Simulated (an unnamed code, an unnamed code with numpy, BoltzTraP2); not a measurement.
# ZnH2 (invented, CdI2 type): polar coupling, polarons and model mobilities

Estimate the carrier mobilities of ZnH2 (invented, CdI2 type) from masses, dielectric constants, phonons and deformation potentials. The cell was relaxed beforehand at this level; its volume lies 34.4 % under that of the starting entry.

Calculated with the unnamed code; DFT PBEsol, scalar-relativistic, plane waves, PAW.

### 1. The starting structure

Symmetry: P-3m1, No. 164, trigonal system. The conventional cell has a = 2.737 Å, b = 2.737 Å, c = 4.313 Å, α = 90.00°, β = 90.00°, γ = 120.00°. Nearest to Zn lie 6 H at 1.86 Å. Nearest to H lie 3 Zn at 1.86 Å. Farther neighbours are not listed.

### 2. Tight relaxation

The runs that follow take small differences, which need a base closer to rest than an ordinary relaxation gives.

The input, input.yaml:

```yaml
crystal:
  lattice:
    - [2.7371842898, 2.611e-07, 0.0]
    - [-1.368592371, 2.3704709992, 0.0]
    - [0.0, 0.0, 4.3131784824]
  atoms:
    - { symbol: Zn, position: [0.0, 0.0, 0.0] }
    - { symbol: H, position: [0.3333333333, 0.6666666667, 0.2281445246] }
    - { symbol: H, position: [0.6666666667, 0.3333333333, 0.7718554754] }
kpoints:
  mp_grid: { grid: [12, 12, 6] }
hamiltonian:
  xc: pbesol
scf:
  occupations: { method: fixed }
output:
  forces: true
  stress: true
  eigenvalues: true
relax:
  adjacent_minimum: "off"
  f_tol: 0.001
  max_steps: 60
  cell: { stress_tol: 0.01 }
```

Run with:

```
$ dft run input.yaml --threads 2 --pin off --max-ram 5120MiB --backend cpu --events-out ev --progress --plain --runs-dir out
```

Numbers of over 12 decimals in the logs are rounded to 6 here.

The program printed:

```text
Engine: dft, aarch64-unknown-linux-gnu
Pseudopotentials: kind: paw
Pseudopotential: Zn, paw, valence charge 12, recommended cutoff 420 eV (normal), Zn.paw
Pseudopotential: H, paw, valence charge 1, recommended cutoff 420 eV (normal), H.paw
Functional definition: PBEsol
  exchange = pbesol_x
  correlation = pbesol_c
Crystal: 3 atoms, lattice volume = 27.986 Å³
[...]
F+E_penalty+E_count = -3311.40401552 eV   max|allowed force component| = 6.359e-5 eV/Å   (the final SCF, on the basis selected at the relaxed cell)
  cell:  # Å, volume = 27.9666 Å³
    - [2.737101, 2.610809574004554e-7, 0]
    - [-1.368551, 2.370399, 0]
    - [0, 0, 4.310497]
  atoms:
    - { symbol: Zn, position: [0, 0, 0] }
    - { symbol: H, position: [0.333333, 0.666667, 0.228282] }
    - { symbol: H, position: [0.666667, 0.333333, 0.771718] }
[key lines of the parts left out:]
SCF converged after 5 iterations
Free energy (F): -3311.404016 eV
Fermi energy:    4.307065 eV
P = ⅓ Tr σ = 0.0006 GPa (0.006 kbar)
```

Run time: 4.8 s. Hardware: 2 threads of Arm Neoverse V1, shared host; peak memory 0.32 GiB.

Little changed from the start: no atom moved by 0.005 Å and no cell edge by 0.1 %.

This step gave:

| Item | Value |
| --- | --- |
| free energy | -3311.4040 eV |
| pressure | 5.62e-4 GPa |
| energy per atom | -1103.8013 eV |
| volume per atom | 9.322 Å³ |
| VBM k | 0.25, 0.25, 0 |
| CBM k | 0.3333, 0.3333, 0 |
| gap on the ground-state mesh | 1.794 eV |
| direct gap on the ground-state mesh | 3.201 eV |

### 3. Effective masses

The curvature is taken from levels at small steps around each extremum, in 13 directions and at two step lengths.

The input, input.yaml:

```yaml
crystal:
  lattice:
    - [2.7371010642, 2.611e-07, 0.0]
    - [-1.3685507582, 2.3703989238, 0.0]
    - [0.0, 0.0, 4.3104968527]
  atoms:
    - { symbol: Zn, position: [0.0, 0.0, 0.0] }
    - { symbol: H, position: [0.3333333333, 0.6666666667, 0.2282822083] }
    - { symbol: H, position: [0.6666666667, 0.3333333333, 0.7717177917] }
kpoints:
  mp_grid: { grid: [12, 12, 6] }
hamiltonian:
  xc: pbesol
scf:
  occupations: { method: gaussian, width: 0.01 }
  n_extra_bands: 9
output:
  eigenvalues: true
  eigenstates:
    kpoints:
      - [0.333333333, 0.333333333, 0.0]
      - [0.336818319, 0.33159084, 0.0]
      - [0.333333334, 0.336351419, 0.0]
      - [0.333333333, 0.333333333, 0.005488295]
      - [0.33579759, 0.334235314, 0.0]
      - [0.33579759, 0.329967096, 0.0]
      - [0.33579759, 0.332101205, 0.003880811]
      - [0.33579759, 0.332101205, -0.003880811]
      [... 151 more points cut here ...]
checkpoint:
  read: start.run
  write: ck
  compress: false
  write_wavefunctions: false
  write_every: 100000
```

The program printed:

```text
Warning: checkpoint.read: basis.xc_grid differs: saved 2, current 1 (points along each axis for each point of the dense box; where the key is left out runs that use forces, runs that use the stress, dielectric runs by a finite field, finite-displacement phonons, runs of phonons.displacement_patterns under a GGA or a meta-GGA, phonons by method: dfpt, dielectric runs by the response, runs on support functions, runs on [...]
[...]
--- Band table (eV; the first three rows and the last of 100) ---
  k-point 0: bands = [... 3 lower, -2.3056, -1.8510, -1.8510, 0.9857, 8.2984, 18.0715, 19.3764, 21.9236, ... 5 higher]
  k-point 1: bands = [... 3 lower, -2.3013, -1.8517, -1.8517, 0.4636, 9.2553, 17.9746, 19.1418, 22.0213, ... 5 higher]
  k-point 2: bands = [... 3 lower, -2.1897, -1.8529, -1.8529, -0.4834, 11.5142, 16.8209, 19.0859, 22.2357, ... 5 higher]
  k-point 99: bands = [... 3 lower, -2.2442, -1.8920, 2.9850, 2.9850, 6.8107, 9.8338, 9.8338, 10.0714, ... 5 higher]
[key lines of the parts left out:]
SCF converged after 2 iterations
Free energy (F): -3311.404040 eV
Fermi energy:    5.203846 eV
```

Elapsed: 2.3 s, on 2 threads; peak memory 0.3 GiB.

This step gave:

```yaml
gap: 1.747 eV
least_direct_gap_at_the_extrema: 3.192 eV
```

Principal masses from central differences at 0.008 and 0.03 1/Å; none where several bands meet, where no mass tensor could be fitted or where the gap at the point is too small for a parabola. Band extrema:

```csv
band,point,k1,k2,k3,valleys in the zone,degeneracy,E - E_VBM (eV),direct gap there (eV),m1 (m_e),m2 (m_e),m3 (m_e),DOS mass of one valley (m_e),conductivity mass (m_e),non-parabolicity (1/eV)
conduction,K,0.3333,0.3333,0,2,1,1.747,3.398,0.217,0.217,1.59,0.421,0.304,-
conduction,"(0,0.44,-0.42)",0,0.4395,-0.4192,6,1,2.311,3.192,0.135,0.801,1.11,0.494,0.314,-
valence,Γ-K 0.71,0.2363,0.2363,0,6,1,0,3.984,0.319,0.577,1.2,0.604,0.526,-
```

The refined gap is 1.747 eV, 47 meV under the value on the ground-state mesh, which misses an extremum.

### 4. Deformation potentials

Levels of different cells share no zero. Differences between bands need none; single edges are taken against the potential at the nuclei.

This step: DFT PBEsol, scalar-relativistic, plane waves, PAW (unnamed code with numpy post-processing).

This step gave:

```
conduction volume potential             : -4.772 eV, from the electrostatic potential at the nuclei
valence volume potential                : -2.601 eV, from the electrostatic potential at the nuclei
longitudinal constants                  : 119.1, 119.1, 10.8 GPa, along x, y and z of the run's Cartesian frame, ions relaxed
modulus for uniform scaling (Voigt)     : 42.1 GPa
bulk modulus                            : 9.6 GPa
volume deformation potential of the gap : -2.171 eV, dE_gap/dlnV
```

Central differences at +-0.005; hydro per unit volume strain; mean over a degenerate set; potential at the nuclei: smooth potential under a Gaussian of 0.2 Å, mean over atoms; neither reference gives absolute potentials. Deformation, by row:

```csv
strain,band,point,kx (Å⁻¹),ky (Å⁻¹),kz (Å⁻¹),"dE/d(strain), from the electrostatic potential at the nuclei (eV)",the same from the deepest semicore band (eV),lowest branch less the mean (eV),highest branch less the mean (eV)
hydro,conduction,K,-1.53,0,0,-4.772,-,-,-
hydro,conduction,"(0,0.44,-0.42)",-1.009,0.583,0.611,-1.104,-,-,-
hydro,valence,Γ-K 0.71,-1.085,0,0,-2.601,-,-,-
xx,conduction,K,-1.53,0,0,-8.356,-,-,-
xx,conduction,"(0,0.44,-0.42)",-1.009,0.583,0.611,-5.734,-,-,-
xx,conduction,"(0,0.44,-0.42)",0,-1.165,0.611,3.27,-,-,-
xx,valence,Γ-K 0.71,-1.085,0,0,-6.435,-,-,-
xx,valence,Γ-K 0.71,-0.542,-0.94,0,-1.205,-,-,-
zz,conduction,K,-1.53,0,0,2.414,-,-,-
zz,conduction,"(0,0.44,-0.42)",-1.009,0.583,0.611,2.433,-,-,-
zz,valence,Γ-K 0.71,-1.085,0,0,-1.815,-,-,-
```

One per cent more volume, by uniform scaling, moves the gap of 1.75 eV by -22 meV.

### 5. Linear response at Γ

Polar scattering is set by the two dielectric constants and the longitudinal optical modes, which linear response at the zone centre gives.

This step: DFT PBEsol, scalar-relativistic, plane waves, PAW (unnamed code).

input.yaml, the sections that differ from step 3:

```yaml
scf:
  occupations: { method: fixed }
output:
  eigenvalues: true
phonons:
  method: dfpt
  dielectric: true
  rigid_motions: translations
# crystal, kpoints, hamiltonian: as in step 3
# checkpoint: removed
```

The program printed:

```text
[...]
Crystal: 3 atoms, lattice volume = 27.967 Å³
Basis set: ecut = 420 eV, 537 PW (Γ), exchange–correlation on 40×40×60 points (8 copies of the dense FFT grid, shifted against one another)
Bands: 11, of which v1, the nominal top of the filled ones, is band 7 counted from 1 (6 counted from 0)
Symmetry: 12 space group operations
k-points: 242 of 864 (irreducible under 2 space group operations, time reversal used)
[...]
optical modes at Γ + LO–TO along q̂ = [1.0000, 0.0000, 0.0000]:
      ω (cm⁻¹)  modes    IR ((D/Å)²/amu)
[...]
optical modes at Γ + LO–TO along q̂ = [0.0000, 1.0000, 0.0000]:
      ω (cm⁻¹)  modes    IR ((D/Å)²/amu)
[...]
optical modes at Γ + LO–TO along q̂ = [0.0000, 0.0000, 1.0000]:
      ω (cm⁻¹)  modes    IR ((D/Å)²/amu)
        417.07      2           145.0389
        989.34      2             0.0000
        995.02      1             6.0406
       1139.03      1             0.0000
[key lines of the parts left out:]
SCF converged after 8 iterations
Free energy (F): -3311.404016 eV
Fermi energy:    4.307064 eV
```

It took 52 s on 2 threads; peak memory 0.62 GiB.

Numbers from this step:

```
point group : -3m
```

ε∞:

```
9.08 0.00 0.00
0.00 9.08 0.00
0.00 0.00 3.84
```

ε₀ (ions relaxed, fixed cell):

```
40.88  0.00  0.00
 0.00 40.88  0.00
 0.00  0.00  4.37
```

Born charge (rows field, columns displacement) (e), principal values of the symmetric part by kind of site:

```csv
atom,atoms with these values,low,middle,high,mean
Zn1,1,0.72,2.48,2.48,1.89
H2,2,-1.24,-1.24,-0.36,-0.95
```

In full for H2:

```
-1.24  0.00  0.00
 0.00 -1.24  0.00
 0.00  0.00 -0.36
```

Transverse modes. Infrared lines, with heights relative to the strongest:

```csv
position (cm⁻¹),label,"IR intensity ((D/A)^2/amu), degenerate modes summed, relative"
417,Eu,100
933,A2u,4.2
989,Eg,0.0
1139,A1g,0.0
```

No LO-TO term; unit eigenvectors of the mass-weighted matrix. Modes at Γ, with each element's share of the kinetic energy:

```csv
mode,frequency (cm⁻¹),symmetry,Zn %,H %
1,0.0,-,97,3
2,0.0,-,97,3
3,0.0,-,97,3
4,417.1,Eu,3,97
5,417.1,Eu,3,97
6,932.7,A2u,3,97
7,989.3,Eg,0,100
8,989.3,Eg,0,100
9,1139.0,A1g,0,100
```

Displacements in mode 4 (417.1 cm⁻¹), the largest set to 1:
```
Zn1  0.00 -0.03  0.00
H2   0.00  1.00  0.00
H3   0.00  1.00  0.00
```

Displacements in mode 8 (989.3 cm⁻¹), the largest set to 1:
```
Zn1  0.00  0.00  0.00
H2  -0.03  1.00  0.00
H3   0.03 -1.00  0.00
```

The ions raise the dielectric constant from 7.33 to 28.7, as means over the axes. At Γ itself the modes leave out the LO-TO term; with it the longitudinal polar modes lie above their transverse partners.

### 6. Models fed with these numbers

The masses and dielectric data now enter closed formulas: Feynman's polaron for polar coupling, and, with the potentials and the stiffness, relaxation times for acoustic, polar and impurity scattering.

This step: DFT PBEsol, scalar-relativistic, plane waves, PAW (unnamed code with numpy post-processing).

Numbers from this step:

| Property | Result |
| --- | --- |
| electron hydrogenic level | 5.02 meV, effective-mass donor or acceptor, conductivity mass and static constant |
| electron bohr radius | 49.9 Å |
| hole hydrogenic level | 8.69 meV, effective-mass donor or acceptor, conductivity mass and static constant |
| hole bohr radius | 28.9 Å |
| Fröhlich estimate of the gap shift | -180.5 meV, zero-point, weak-coupling estimate |
| Wannier exciton binding | 48.8, 3.18 meV, with eps_inf and with eps_static |

Parabolic valleys; elastic rates added, polar scattering with in-scattering (Rode's ladder). Holes at 300 K, model:

```csv
n = N_ionised (cm^-3),mobility (cm²/Vs),|S| (uV/K),conductivity (S/cm),power factor (uW/cm K²)
1.00e15,749,1147,0.12,0.158
1.00e16,742,950,1.19,1.07
1.00e17,704,755,11.3,6.43
1.00e18,566,568,90.7,29.2
1.00e19,344,380,552,79.8
1.00e20,206,177,3300,104
```

Isotropic Froehlich model, one effective LO mode; binding, v, w, mass and radius near 0 K, while the mobility takes v and w at 300 K. Polarons, by row:

```csv
carrier,Froehlich alpha,alpha hw (meV),Feynman binding energy (meV),v,w,model mass v²/w² (band masses),radius (Å),Hellwarth mobility at 300 K (cm²/Vs)
electron,0.719,82.1,83.2,3.02,2.85,1.12,26.8,484
hole,0.861,98.4,99.9,3.04,2.84,1.15,20.4,227
```

300 K, model. Table of mobility, hole, mobility by carriers:

```csv
carriers (cm^-3),"mobility, hole, mobility (cm²/Vs)"
1.0e15,749
1.0e16,742
1.0e17,704
1.0e18,566
1.0e19,344
1.0e20,206
```

Models at n = N_ionised = 1e16 cm^-3; no intervalley or optical deformation scattering. The electron mobility, Hellwarth polaron by temperature:

```csv
temperature (K),"electron mobility, Hellwarth polaron (cm²/Vs)"
100,1.2e6
150,21800
200,3110
300,484
400,201
500,120
700,68.1
```

Models at n = N_ionised = 1e16 cm^-3; no intervalley or optical deformation scattering. Hole mobility against temperature; values in cm²/Vs:

```csv
temperature (K),Hellwarth polaron,acoustic,polar optical,impurity,total
100,5.8e5,15800,7.1e6,58600,9490
150,10200,8590,89300,96200,6110
200,1460,5580,9970,1.4e5,3150
300,227,3040,1050,2.3e5,742
400,93.8,1970,318,3.3e5,266
500,56.3,1410,148,4.4e5,131
700,31.9,853,59.4,6.9e5,55
```

Formulas: α = (e²/4πε₀ħ)(1/ε∞ − 1/ε₀)√(m/2ħω) with the density-of-states mass of one valley; Feynman's variational v and w at temperature (Ōsaka), with Hellwarth's mobility on the conductivity mass; acoustic rate ∝ D² kT g(E)/C; Brooks–Herring impurities; elastic rates added at each energy, and the polar term solved with its in-scattering on Rode's ladder of energies E ± ħω; hydrogenic level 13.6 eV · m/ε₀² on the conductivity mass. The relaxation-time rows were computed again from the same inputs, since a first pass had left out the in-scattering and read low.

The models took:

| Quantity | Value |
| --- | --- |
| masses from | DFT PBEsol, scalar-relativistic, plane waves, PAW  |
| coupling from | DFT PBEsol, scalar-relativistic, plane waves, PAW  |
| ε∞ | 7.334  |
| ε static | 28.71  |
| LO energy | 114.3 meV, effective (Hellwarth-Biaggio B) |
| longitudinal modulus | 83 GPa |
| potential reference | electrostatic potential at the nuclei  |
| electron DOS mass | 0.421 m_e, one valley and band |
| electron conductivity mass | 0.304 m_e |
| electron valleys or bands | 2  |
| hole DOS mass | 0.604 m_e, one valley and band |
| hole conductivity mass | 0.526 m_e |
| hole valleys or bands | 6  |
| hole deformation potential | 2.6 eV (0.5 at least) |

### 7. Summary of results

```
electron polaron                       : α = 0.719, binding 83.2 meV, Hellwarth mobility (polar modes) 484 cm²/Vs at 300 K
hole polaron                           : α = 0.861, binding 99.9 meV, Hellwarth mobility (polar modes) 227 cm²/Vs at 300 K
hole mobility, model, 300 K, 1e17 cm⁻³ : 704 cm²/Vs
electron hydrogenic level              : 5.02 meV, effective-mass donor or acceptor, conductivity mass and static constant
electron bohr radius                   : 49.9 Å
hole hydrogenic level                  : 8.69 meV, effective-mass donor or acceptor, conductivity mass and static constant
hole bohr radius                       : 28.9 Å
Fröhlich estimate of the gap shift     : -180.5 meV, zero-point, weak-coupling estimate
Wannier exciton binding                : 48.8, 3.18 meV, with eps_inf and with eps_static
```

**Reading.** The relaxation-time mobilities include in-scattering, computed again from the inputs after a first pass without it. Both carriers couple weakly to the polar modes (α under 1), and a band picture holds. No relaxation-time mobility is given for the electron: the model takes no shear part into its acoustic potential for this edge. The continuum model cannot tell whether a carrier traps itself on a few atoms, as holes do in many halides and oxides. Two models stand side by side: the polaron model dresses the carrier and counts polar modes alone, while the relaxation-time model keeps the bare mass and adds acoustic and impurity scattering, so their mobilities need not agree. Hellwarth's formula also reads low where kT is well under the phonon energy, by about 3kT/2ħω. For holes at 300 K and 1e16 cm⁻³ the polar optical scattering limits the model's mobility. The masses differ strongly by direction, which one averaged mobility hides. These are closed-form models on parabolic, isotropic bands, good for trends. They leave out intervalley, optical deformation and piezoelectric scattering, so where polar coupling is weak the mobilities can be several times too high, for holes up to ten times. Semilocal functionals usually give gaps that are too small, and light masses that are too light along with them. The structure was built on a prototype and is not known to exist; its stability against other structures was not tested.

[Launcher and loader lines and one remark on files are left out of these logs.]

[Logs are printed without paths, hosts, clocks, repeated set-up lines and the standing remarks that a program may print on its own settings, such as how far it seeks lower states.]

[Hosts, paths, dates, database ids (printed as entryN), source tags and the programs' standing remarks are cut or masked in the printed files.]
